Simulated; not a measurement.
# Simulated STM of V monolayer on Au(100), started ferromagnetic, part 2 of 4

Aim: Tersoff-Hamann images and vacuum spectra of V monolayer on Au(100), started ferromagnetic.

Plane-wave DFT, PBE, built-in PAW (the session's first sound run).

So far, work function, upper face (eV): step 2 (relaxing the slab) 4.15.

In doubt: warnings of the run leave room for a lower electronic state, so energies may not be the lowest and differences between runs may mislead.

## 3. Images and spectra

This step: plane-wave DFT, PBE, built-in PAW; Tersoff-Hamann images.

In the Tersoff-Hamann model the current follows the density of the states between the Fermi level and the bias, at the tip's place. That density is a faint tail, so the mesh is dense, empty bands are added and converged tightly, and narrow windows give the spectrum.

Contents of input.yaml:

```yaml
crystal:
  lattice:
    - [4.08, 0.0, 0.0]
    - [0.0, 4.08, 0.0]
    - [0.0, 0.0, 25.16]
  atoms:
    - { symbol: Au, position: [0.0, 0.0, 0.3378378378] }
    - { symbol: Au, position: [0.5, 0.5, 0.3378378378] }
    - { symbol: Au, position: [0.0, 0.5, 0.4189189189] }
    - { symbol: Au, position: [0.5, 0.0, 0.4189189189] }
    - { symbol: Au, position: [0.0, 0.0, 0.5043115637] }
    - { symbol: Au, position: [0.5, 0.5, 0.5043115637] }
    - { symbol: Au, position: [0.0, 0.5, 0.5916992247] }
    - { symbol: Au, position: [0.5, 0.0, 0.5916992247] }
    - { symbol: V, position: [0.0, 0.0, 0.66427521], spin: 3.0 }
    - { symbol: V, position: [0.5, 0.5, 0.66427521], spin: 3.0 }
magnetization:
  spin_polarized: true
kpoints:
  mp_grid: { grid: [14, 14, 1] }
hamiltonian:
  xc: pbe
scf:
  occupations: { method: fermi_dirac, width: 0.05 }
  convergence: { dr2_threshold: 1.0e-09 }
  n_extra_bands: 22
efield:
  axis: 3
  dipole_correction: true
  ramp_position: 0.97
  ramp_width: 0.06
output:
  band_densities:
    - { e_range: [-0.2, 0] }
    - { e_range: [-0.7, 0] }
    - { e_range: [-1.5, 0] }
    - { e_range: [0, 0.2] }
    - { e_range: [0, 0.7] }
    - { e_range: [0, 1.5] }
    - { e_range: [-2.0, -1.8] }
    - { e_range: [-1.8, -1.6] }
    - { e_range: [-1.6, -1.4] }
    - { e_range: [-1.4, -1.2] }
    - { e_range: [-1.2, -1.0] }
    - { e_range: [-1.0, -0.8] }
    - { e_range: [-0.8, -0.6] }
    - { e_range: [-0.6, -0.4] }
    - { e_range: [-0.4, -0.2] }
    - { e_range: [0.2, 0.4] }
    - { e_range: [0.4, 0.6] }
    - { e_range: [0.6, 0.8] }
    - { e_range: [0.8, 1.0] }
    - { e_range: [1.0, 1.2] }
    - { e_range: [1.2, 1.4] }
    - { e_range: [1.4, 1.6] }
    - { e_range: [1.6, 1.8] }
    - { e_range: [1.8, 2.0] }
  band_residual_tolerance: 0.0001
  dos: { projected: true, e_range: [-5, 4] }
  write_potential: true
  write_density: true
  volumetric_format: npy
```

The run is started by

```bash
dft run input.yaml --threads 4 --pin off --max-ram 12288MiB --backend cpu --events-out ev --progress --plain --runs-dir out
```

Numbers of over 12 decimals in the logs are rounded to 6 here.

The program printed:

```text
[...]
Crystal: 10 atoms, lattice volume = 418.823 Å³
Basis set: ecut = 420 eV, 8173 PW (Γ)
Bands: 111, of which v1, the nominal top of the filled ones, is band 89 counted from 1 (88 counted from 0)
Symmetry: 16 space group operations
k-points: 36 of 196
[...]
Starting moments: Σ|m| = 6 μB on 2 of 10 sites
[...]
SCF iter   1: F=—  HF=-111019.456360 eV  |F-HF|=—  |Δ(HF+E_count)|=         —  Δρ=4.83e-2 (↑3.95e-2 ↓4.83e-2)  dr2=5.46e1  dr2_m=4.61e0  M=2.332 μB ∫|m|=2.511 μB  β_m=0.49  ethr=3.10e-3  p=-0.000 e·Å  D=-1.72e-6 V/Å  ΔV_dip=0.00 eV  dr2_dipole=1.40e1  V_vac-E_F(+/−)=4.79/4.79 eV  ⟨swp⟩=6.9  Hψ=31491  notcnv=0  defer=172
[...]
SCF iter  20: F=-111015.249268 eV  HF=-111015.249268 eV  |F-HF|=4.37e-11  |Δ(HF+E_count)|=  8.88e-10  Δρ=1.43e-7 (↑1.43e-7 ↓8.63e-8)  dr2=1.40e-10  dr2_m=3.97e-11  M=5.666 μB ∫|m|=5.768 μB  ethr=1.00e-12  p=0.083 e·Å  D=3.59e-2 V/Å  ΔV_dip=-0.90 eV  dr2_dipole=4.34e-11  V_vac-E_F(+/−)=4.15/5.06 eV  ⟨swp⟩=16.4  Hψ=35010  notcnv=0
SCF 1 converged in 20 iterations: F = -111015.249268 eV  dr2 = 1.40e-10
[...]
NSCF: frozen V_eff on 4 k-points
efield: sawtooth ramp at fractional position 0.9700 (kept from the solve that this one continues, or follows in the run), width 0.0600; the density the first Hamiltonian is built on has a dipole p = 0.083 e·Å; the dipole correction subtracts the counter field D = 3.59e-2 V/Å, which shifts the + side's vacuum level by -0.90 eV against the − side's; the planar-averaged density in the ramp window peaks in size at 1.3e-5 e/Å³
SCF converged after 20 iterations
Magnetization: 5.6660 μB (91.8330 up, 86.1670 down)
Absolute magnetization: 5.7723 μB (∫|ρ↑−ρ↓|, with the PAW one-centre terms)
[...]
Per-site moments (μB) at R_I (Å): [(0.00402087, 1.190061), (0.00402087, 1.190061), (0.00304, 1.190061), (0.00304, 1.190061), (0.000196094, 1.190061), (0.000196094, 1.190061), (0.046745, 1.129370), (0.046745, 1.129370), (2.200886, 1.129370), (2.200886, 1.129370)]
Free energy (F): -111015.249268 eV
[...]
Internal energy: -111015.187292 eV  (E = F + TS)
E sigma→0 (E₀):  -111015.218280 eV
Entropy (-TS):   -0.061975 eV (-6.198 meV/atom)
Fermi energy:    5.109204 eV
Dipole field:    D = 0.035885 V/Å  (p = 0.083059 e·Å, saw-weighted, corrected)
Work function:   Φ+ = 4.1544 eV   Φ− = 5.0573 eV
[...]
--- Band table (eV; the first three rows and the last of 72) ---
  k-point 0 ↑: bands = [... 85 lower, 4.0202, 4.0835, 4.2871, 4.2871, 4.7268, 5.2321, 5.4864, 5.4864, ... 18 higher]
  k-point 1 ↑: bands = [... 85 lower, 3.9231, 4.0930, 4.2332, 4.3524, 4.7014, 5.2138, 5.4767, 5.5275, ... 18 higher]
  k-point 2 ↑: bands = [... 85 lower, 3.7044, 4.0770, 4.1154, 4.4640, 4.6375, 5.1592, 5.4484, 5.7478, ... 18 higher]
  k-point 35 ↓: bands = [... 85 lower, 4.6825, 5.0524, 5.0524, 5.3279, 5.3279, 5.6048, 5.6048, 5.8731, ... 18 higher]
--- Band densities, each state counted as filled ---
  window                                       electrons  max residual (eV)  cut levels
  e_range: [-0.2, 0]                 0.704082 + 0.500000             1.6e-6           0
  e_range: [-0.7, 0]                 2.892857 + 1.418367             1.6e-6           0
  e_range: [-1.5, 0]                 6.831633 + 3.040816             1.6e-6           0
  e_range: [0, 0.2]                  0.872449 + 0.642857             4.0e-6           0
  e_range: [0, 0.7]                  3.454082 + 2.755102             3.3e-5           0
  e_range: [0, 1.5]                  5.377551 + 5.576531             3.4e-5           0
  e_range: [-2, -1.8]                1.801020 + 1.647959             1.8e-6           0
  e_range: [-1.8, -1.6]              1.408163 + 0.673469             1.3e-6           0
  e_range: [-1.6, -1.4]              1.168367 + 0.357143             1.0e-6           0
  e_range: [-1.4, -1.2]              1.030612 + 0.448980             1.0e-6           0
  e_range: [-1.2, -1]                0.969388 + 0.321429             9.3e-7           0
  e_range: [-1, -0.8]                0.867347 + 0.515306             8.7e-7           0
  e_range: [-0.8, -0.6]              0.938776 + 0.295918             9.3e-7           0
  e_range: [-0.6, -0.4]              0.785714 + 0.357143             1.0e-6           0
  e_range: [-0.4, -0.2]              0.831633 + 0.387755             1.1e-6           0
  e_range: [0.2, 0.4]                1.122449 + 0.744898             6.9e-6           0
  e_range: [0.4, 0.6]                1.173469 + 0.938776             3.1e-5           0
  e_range: [0.6, 0.8]                0.581633 + 1.091837             3.3e-5           0
  e_range: [0.8, 1]                  0.535714 + 0.693878             3.4e-5           0
  e_range: [1, 1.2]                  0.479592 + 0.576531             3.3e-5           0
  e_range: [1.2, 1.4]                0.326531 + 0.510204             2.8e-5           0
  e_range: [1.4, 1.6]                0.489796 + 0.663265             2.7e-5           0
  e_range: [1.6, 1.8]                0.224490 + 0.964286             1.6e-5           0
  e_range: [1.8, 2]                  0.306122 + 1.346939             1.4e-5           0
```

Run time: 2.1 min. Hardware: 4 threads of Intel Xeon 6975P-C (Granite Rapids), shared host; peak memory 3.6 GiB.

In the SCF lines HF is the Harris–Foulkes energy and dr2 the Hartree energy of the density residual, in eV; the loop may stop once dr2 is under the threshold and the program's other checks hold. Hψ counts applications of the Hamiltonian.

This step gave:

| Quantity | Value |
| --- | --- |
| energy at zero smearing | -111015.2183 eV |
| total moment | 5.666 μB |
| work function, upper face | 4.154 eV |
| work function, lower face | 5.057 eV |
| dipole along the normal | 0.08306 e·Å |
| decay constant at -0.2 V | 1.232 Å⁻¹ |
| decay constant at -0.7 V | 1.187 Å⁻¹ |
| decay constant at -1.5 V | 1.170 Å⁻¹ |
| decay constant at +0.2 V | 1.135 Å⁻¹ |
| decay constant at +0.7 V | 1.035 Å⁻¹ |
| decay constant at +1.5 V | 0.9435 Å⁻¹ |
| step between the vacuum levels | -0.9029 eV |

Tip height over the top atom over a1 and a2. Constant current at the density 1.893e-03 e/Å^3, sample bias +1.5 V.

Values in Å, 12 rows by 16 columns, each cell a mean:
```
3.008 3.009 3.008 3.005 2.999 2.994 2.988 2.984 2.983 2.985 2.990 2.996 3.002 3.006 3.008 3.009
3.008 3.008 3.007 3.005 3.001 2.997 2.993 2.990 2.989 2.991 2.995 2.999 3.003 3.006 3.007 3.008
3.003 3.003 3.003 3.004 3.003 3.002 3.000 2.998 2.998 2.999 3.001 3.002 3.004 3.004 3.003 3.003
2.995 2.996 2.998 3.001 3.003 3.005 3.005 3.005 3.005 3.005 3.005 3.004 3.003 3.000 2.997 2.995
2.986 2.988 2.993 2.998 3.003 3.006 3.008 3.009 3.008 3.008 3.007 3.005 3.000 2.995 2.990 2.987
2.982 2.984 2.990 2.996 3.002 3.006 3.008 3.008 3.008 3.009 3.008 3.005 2.999 2.993 2.987 2.983
2.983 2.985 2.990 2.996 3.002 3.006 3.008 3.009 3.008 3.009 3.008 3.005 2.999 2.994 2.988 2.984
2.989 2.991 2.995 2.999 3.003 3.006 3.007 3.008 3.008 3.008 3.007 3.005 3.001 2.997 2.993 2.990
2.998 2.999 3.001 3.002 3.004 3.004 3.003 3.003 3.003 3.003 3.003 3.004 3.003 3.002 3.000 2.998
3.005 3.005 3.005 3.004 3.003 3.000 2.997 2.995 2.995 2.996 2.998 3.001 3.003 3.005 3.005 3.005
3.008 3.008 3.007 3.005 3.000 2.995 2.990 2.987 2.986 2.988 2.993 2.998 3.003 3.006 3.008 3.009
3.008 3.009 3.008 3.005 2.999 2.993 2.987 2.983 2.982 2.984 2.990 2.996 3.002 3.006 3.008 3.008
```
Columns: a1 from 0 to 0.967; rows upwards: a2 from 0 to 0.967.

Tip height over the top atom over a1 and a2. Constant current at the density 1.625e-03 e/Å^3, sample bias +1.5 V, tip polarisation 0.4 along the up spin.

Ten even steps from '0' (2.948 Å) to '9' (3.040 Å), each cell a mean:
```
999988765432100000123456788999
999887765432111011123456778899
888877665433222122233456677888
777776665544333333344556667777
666666655555544444555555666666
555555555666666666666655555555
333444556667777777776665544433
222334456677888888877665443322
111223456678899999887665432211
000123456778999999987765432100
000123456788999999988765432100
000123456788999999988765432100
011123456778899999887765432111
122233456677888888877665433222
333344556667777777776665544333
444555555666666666666655555544
666666655555555555555555666666
777776665544433333444556667777
888877665443322222334456677888
999887665432211111223456678899
999987765432100000123456778999
999988765432100000123456788999
```
Columns: a1 from 0 to 0.967; rows upwards: a2 from 0 to 0.967.

Tip height over the top atom over a1 and a2. Constant current at the density 3.213e-06 e/Å^3, sample bias -0.2 V.

Values in Å, 12 rows by 16 columns, each cell a mean:
```
4.538 4.534 4.525 4.512 4.496 4.481 4.468 4.459 4.458 4.463 4.473 4.488 4.504 4.518 4.530 4.537
4.527 4.524 4.517 4.507 4.497 4.486 4.478 4.473 4.471 4.475 4.481 4.491 4.502 4.512 4.520 4.526
4.506 4.505 4.503 4.501 4.498 4.496 4.494 4.494 4.493 4.494 4.495 4.497 4.499 4.502 4.504 4.506
4.484 4.486 4.489 4.494 4.500 4.506 4.511 4.514 4.515 4.513 4.509 4.503 4.497 4.492 4.488 4.485
4.465 4.469 4.477 4.489 4.503 4.515 4.525 4.531 4.533 4.529 4.521 4.510 4.496 4.483 4.473 4.466
4.455 4.460 4.472 4.487 4.504 4.519 4.532 4.539 4.540 4.536 4.526 4.513 4.496 4.480 4.466 4.457
4.458 4.463 4.473 4.488 4.504 4.518 4.530 4.537 4.538 4.534 4.525 4.512 4.496 4.481 4.468 4.459
4.471 4.475 4.481 4.491 4.502 4.512 4.520 4.526 4.527 4.524 4.517 4.507 4.497 4.486 4.478 4.473
4.493 4.494 4.495 4.497 4.499 4.502 4.504 4.506 4.506 4.505 4.503 4.501 4.498 4.496 4.494 4.494
4.515 4.513 4.509 4.503 4.497 4.492 4.488 4.485 4.484 4.486 4.489 4.494 4.500 4.506 4.511 4.514
4.533 4.529 4.521 4.510 4.496 4.483 4.473 4.466 4.465 4.469 4.477 4.489 4.503 4.515 4.525 4.531
4.540 4.536 4.526 4.513 4.496 4.480 4.466 4.457 4.455 4.460 4.472 4.487 4.504 4.519 4.532 4.539
```
Columns: a1 from 0 to 0.967; rows upwards: a2 from 0 to 0.967.

Tip height over the top atom over a1 and a2. Constant current at the density 1.145e-05 e/Å^3, sample bias -0.7 V.

Ten even steps from '_' (4.463 Å) to '@' (4.533 Å), each cell a mean:
```
@@@@@@%%%%##**++==--::....__________....::--==++**##%%%%@@@@
@@@@@@%%%%##**++==--::::....______....::::--==++**##%%%%@@@@
%%%%%%####****++====--::::::......::::::--====++****####%%%%
########****++++++====------------------====++++++****######
********++++++++++==========================++++++++++******
==========++++++++++++++++++++++++++++++++++++++++++========
----------====++++++******##########******++++++====--------
::::::::----====++****####%%%%%%%%%%####****++====----::::::
__......::----==++**####%%%%@@@@@@%%%%####**++==----::......
______....::--==++**##%%%%@@@@@@@@@@%%%%##**++==--::....____
______....::--==++**##%%@@@@@@@@@@@@@@%%##**++==--::....____
______....::--==++**##%%%%@@@@@@@@@@%%%%##**++==--::....____
____....::::--==++**##%%%%@@@@@@@@@@%%%%##**++==--::::....__
....::::::--====++****####%%%%%%%%%%####****++====--::::::..
----------======++++****##############****++++======--------
==============++++++++++**************++++++++++============
++++++++++++++++++++++==================++++++++++++++++++++
######******++++======------------------======++++******####
%%%%%%####****++====----::::::::::::::----====++****####%%%%
@@@@%%%%####**++==----::......__......::----==++**####%%%%@@
@@@@@@%%%%##**++==--::....__________....::--==++**##%%%%@@@@
@@@@@@@@%%##**++==--::....__________....::--==++**##%%@@@@@@
```
Columns: a1 from 0 to 0.967; rows upwards: a2 from 0 to 0.967.

Density over a1 and a2. Constant height 4.5 Å over the top atom, sample bias -1.5 V.

Values in units of 1e-5 e/Å³, 12 rows by 16 columns, each cell a mean:
```
3.6 3.6 3.6 3.6 3.5 3.5 3.5 3.5 3.5 3.5 3.5 3.5 3.5 3.6 3.6 3.6
3.6 3.6 3.6 3.6 3.5 3.5 3.5 3.5 3.5 3.5 3.5 3.5 3.5 3.6 3.6 3.6
3.6 3.6 3.6 3.5 3.5 3.5 3.5 3.5 3.5 3.5 3.5 3.5 3.5 3.5 3.6 3.6
3.5 3.5 3.5 3.5 3.5 3.6 3.6 3.6 3.6 3.6 3.6 3.6 3.5 3.5 3.5 3.5
3.5 3.5 3.5 3.5 3.5 3.6 3.6 3.6 3.6 3.6 3.6 3.6 3.5 3.5 3.5 3.5
3.5 3.5 3.5 3.5 3.5 3.6 3.6 3.6 3.6 3.6 3.6 3.6 3.5 3.5 3.5 3.5
3.5 3.5 3.5 3.5 3.5 3.6 3.6 3.6 3.6 3.6 3.6 3.6 3.5 3.5 3.5 3.5
3.5 3.5 3.5 3.5 3.5 3.6 3.6 3.6 3.6 3.6 3.6 3.6 3.5 3.5 3.5 3.5
3.5 3.5 3.5 3.5 3.5 3.5 3.6 3.6 3.6 3.6 3.6 3.5 3.5 3.5 3.5 3.5
3.6 3.6 3.6 3.6 3.5 3.5 3.5 3.5 3.5 3.5 3.5 3.5 3.5 3.6 3.6 3.6
3.6 3.6 3.6 3.6 3.5 3.5 3.5 3.5 3.5 3.5 3.5 3.5 3.5 3.6 3.6 3.6
3.6 3.6 3.6 3.6 3.5 3.5 3.5 3.5 3.5 3.5 3.5 3.5 3.5 3.6 3.6 3.6
```
Columns: a1 from 0 to 0.967; rows upwards: a2 from 0 to 0.967.

Table of local density of states 4 A over the top atom by energy, zero at the Fermi level; values in e/(Å³ eV):

| energy (eV) | mean over the cell | over the first top atom | over the second top atom | over V (atom 9) | over Au (atom 7) |
| --- | --- | --- | --- | --- | --- |
| -1.90 | 6.4e-6 | 6.1e-6 | 6.1e-6 | 6.1e-6 | 6.6e-6 |
| -1.70 | 1.7e-5 | 1.5e-5 | 1.5e-5 | 1.5e-5 | 1.8e-5 |
| -1.50 | 6.7e-5 | 6.2e-5 | 6.2e-5 | 6.2e-5 | 7.1e-5 |
| -1.30 | 5.7e-5 | 5.1e-5 | 5.1e-5 | 5.1e-5 | 6.2e-5 |
| -1.10 | 6.6e-5 | 6.3e-5 | 6.3e-5 | 6.3e-5 | 6.8e-5 |
| -0.90 | 1.9e-4 | 1.9e-4 | 1.9e-4 | 1.9e-4 | 1.8e-4 |
| -0.70 | 5.0e-5 | 5.3e-5 | 5.3e-5 | 5.3e-5 | 4.7e-5 |
| -0.50 | 4.9e-5 | 5.2e-5 | 5.2e-5 | 5.2e-5 | 4.5e-5 |
| -0.30 | 5.8e-5 | 6.8e-5 | 6.8e-5 | 6.8e-5 | 4.9e-5 |
| -0.10 | 5.5e-5 | 6.4e-5 | 6.4e-5 | 6.4e-5 | 4.7e-5 |
| 0.10 | 6.8e-5 | 6.9e-5 | 6.9e-5 | 6.9e-5 | 6.6e-5 |
| 0.30 | 1.8e-4 | 1.7e-4 | 1.7e-4 | 1.7e-4 | 1.8e-4 |
| 0.50 | 2.2e-4 | 2.1e-4 | 2.1e-4 | 2.1e-4 | 2.2e-4 |
| 0.70 | 1.2e-4 | 1.1e-4 | 1.1e-4 | 1.1e-4 | 1.3e-4 |
| 0.90 | 7.6e-5 | 7.4e-5 | 7.4e-5 | 7.4e-5 | 7.8e-5 |
| 1.10 | 4.0e-4 | 4.1e-4 | 4.1e-4 | 4.1e-4 | 3.8e-4 |
| 1.30 | 2.0e-4 | 2.1e-4 | 2.1e-4 | 2.1e-4 | 1.9e-4 |
| 1.50 | 3.4e-4 | 3.6e-4 | 3.6e-4 | 3.6e-4 | 3.3e-4 |
| 1.70 | 2.1e-4 | 2.2e-4 | 2.2e-4 | 2.2e-4 | 1.9e-4 |
| 1.90 | 4.1e-4 | 4.4e-4 | 4.4e-4 | 4.4e-4 | 3.8e-4 |

Table of spin polarisation of the vacuum states at 4 A by energy, zero at the Fermi level:

| energy (eV) | mean over the cell | over the first top atom | over the second top atom | over V (atom 9) | over Au (atom 7) |
| --- | --- | --- | --- | --- | --- |
| -1.90 | 0.696 | 0.688 | 0.688 | 0.688 | 0.699 |
| -1.70 | 0.810 | 0.795 | 0.795 | 0.795 | 0.820 |
| -1.50 | 0.910 | 0.904 | 0.904 | 0.904 | 0.915 |
| -1.30 | 0.913 | 0.906 | 0.906 | 0.906 | 0.917 |
| -1.10 | 0.849 | 0.843 | 0.843 | 0.843 | 0.852 |
| -0.90 | 0.946 | 0.951 | 0.951 | 0.951 | 0.940 |
| -0.70 | 0.594 | 0.626 | 0.626 | 0.626 | 0.554 |
| -0.50 | 0.721 | 0.757 | 0.757 | 0.757 | 0.678 |
| -0.30 | 0.107 | 0.277 | 0.277 | 0.277 | -0.105 |
| -0.10 | -0.108 | 0.141 | 0.141 | 0.141 | -0.416 |
| 0.10 | -0.518 | -0.360 | -0.360 | -0.360 | -0.658 |
| 0.30 | -0.865 | -0.833 | -0.833 | -0.833 | -0.900 |
| 0.50 | -0.643 | -0.605 | -0.605 | -0.605 | -0.683 |
| 0.70 | -0.00855 | 0.171 | 0.171 | 0.171 | -0.152 |
| 0.90 | 0.258 | 0.387 | 0.387 | 0.387 | 0.142 |
| 1.10 | -0.380 | -0.348 | -0.348 | -0.348 | -0.415 |
| 1.30 | -0.488 | -0.476 | -0.476 | -0.476 | -0.501 |
| 1.50 | 0.213 | 0.213 | 0.213 | 0.213 | 0.214 |
| 1.70 | -0.0215 | -0.0453 | -0.0453 | -0.0453 | 0.00319 |
| 1.90 | 0.237 | 0.192 | 0.192 | 0.192 | 0.290 |

States from 0 to 1.5 eV. Table of planar mean of the window's density by height over the top atom:

| height over the top atom (Å) | planar mean of the window's density (e/Å³) |
| --- | --- |
| 1.50 | 0.0263 |
| 1.75 | 0.0175 |
| 2.00 | 0.0114 |
| 2.25 | 0.00736 |
| 2.50 | 0.00470 |
| 2.75 | 0.00299 |
| 3.00 | 0.00189 |
| 3.25 | 0.00119 |
| 3.50 | 7.5e-4 |
| 3.75 | 4.7e-4 |
| 4.00 | 2.9e-4 |
| 4.25 | 1.8e-4 |
| 4.50 | 1.1e-4 |
| 4.75 | 7.0e-5 |
| 5.00 | 4.3e-5 |
| 5.25 | 2.7e-5 |
| 5.50 | 1.7e-5 |
| 5.75 | 1.0e-5 |
| 6.00 | 6.3e-6 |
| 6.25 | 3.9e-6 |
| 6.50 | 2.4e-6 |
| 6.75 | 1.5e-6 |

Projected DOS per atom over height of the atomic layer and energy from the Fermi level. Layers: Au2 Au2 Au2 Au2 V2 from below.

Ten even steps from '0' (0.08 states/eV) to '9' (3.31 states/eV), each cell a mean:
```
00000
00001
00001
00003
00007
00006
00003
00005
00009
00007
00005
00005
10005
21115
87412
87410
96820
83720
84650
75770
66890
35560
```
Columns: height of the atomic layer (Å) from 8.5 to 16.7 (not evenly spaced); rows upwards: energy from the Fermi level (eV) from -4.97 to 3.92.

Spin density in the ca plane at fractional y = 0.000, with atoms of Au and V within 0.2 Å of it.

Values in units of 1e-1 e/Å³, 6 rows by 16 columns, each cell a mean:
```
0.0 0.0 0.0 0.0 0.0 0.0 0.0 0.2 5.4 6.0 0.5 0.0 0.0 0.0 0.0 0.0
0.0 0.0 0.0 0.0 0.0 0.0 0.0 0.0 0.3 0.6 0.2 0.0 0.0 0.0 0.0 0.0
0.0 0.0 0.0 0.0 0.0 0.0 0.2 0.2 0.0 0.2 0.1 0.0 0.0 0.0 0.0 0.0
0.0 0.0 0.0 0.0 0.0 0.0 0.1 0.2 0.0 0.2 0.2 0.0 0.0 0.0 0.0 0.0
0.0 0.0 0.0 0.0 0.0 0.0 0.0 0.1 0.7 1.0 0.3 0.0 0.0 0.0 0.0 0.0
0.0 0.0 0.0 0.0 0.0 0.0 0.0 0.3 8.7 9.7 0.6 0.0 0.0 0.0 0.0 0.0
```
Columns run along c (16.0 Å, from fractional 0.31 to 0.95 of the cell), rows up along a (4.1 Å). Atoms in or near the plane, at fractional coordinates: Au at (0.34, 0.00), Au at (0.42, 0.50), Au at (0.50, 0.00), Au at (0.59, 0.50), V at (0.66, 0.00).

[end of part 2 of 4]

[Logs are printed without paths, hosts, clocks, repeated set-up lines and the standing remarks that a program may print on its own settings, such as how far it seeks lower states.]

[Hosts, paths, dates, database ids (printed as entryN), source tags and the programs' standing remarks are cut or masked in the printed files.]
